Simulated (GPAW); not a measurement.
**Work function of H/Ni(110) at several levels**

The cell holds 6 atoms: 5 Ni and 1 H. Cell: a = 3.520 Å, b = 2.489 Å, c = 20.528 Å, α = 90.0°, β = 90.0°, γ = 90.0°. Vacuum lies along c.

```
Ni H
1.0
     3.52000    0.00000    0.00000
     0.00000    2.48902    0.00000
     0.00000    0.00000   20.52803
Ni H
5 1
Direct
  0.00000 0.00000 0.34100
  0.50000 0.50000 0.40162
  0.00000 0.00000 0.46225
  0.50000 0.50000 0.52547
  0.00000 0.00000 0.58281
  0.00000 0.00000 0.65440
```

- method: GPAW, PAW setups; slab in vacuum (and 2 further levels or steps)
- program: GPAW 26.7.0
- settings of one run: mode pw, cutoff 500 eV, PBE, k mesh (9, 13), fermi-dirac smearing, smearing width 0.1 eV, nbands 160, dipole on, probe 4.8 Å, collinear spin, starting moments 0.7 0.7 0.7 0.7 0.7 0 μB
- cost: 10 runs, 12 h in all on 1 thread of Arm Neoverse N1, shared host (the runs of this entry)
- notes: One magnetic start was tried; another order may lie lower. The in-plane lattice was kept as typed, which isn’t the functional’s own and leaves some strain; spin-orbit coupling and temperature are left out.
- work function, upper and lower face: 5.825 and 4.557 eV
- dipole along the normal: -0.0615 e Å

With plane waves and PBE the work function is 5.82 eV on the upper face and 4.56 eV on the lower. The two faces differ by 1.3 eV, the step that the slab's dipole makes (e p/(ε0 A) gives 1.3 eV), so the dipole layer is needed.

[Logs are printed without paths, hosts, clocks, repeated set-up lines and the standing remarks that a program may print on its own settings, such as how far it seeks lower states.]

[Hosts, paths, dates, database ids (printed as entryN), source tags and the programs' standing remarks are cut or masked in the printed files.]
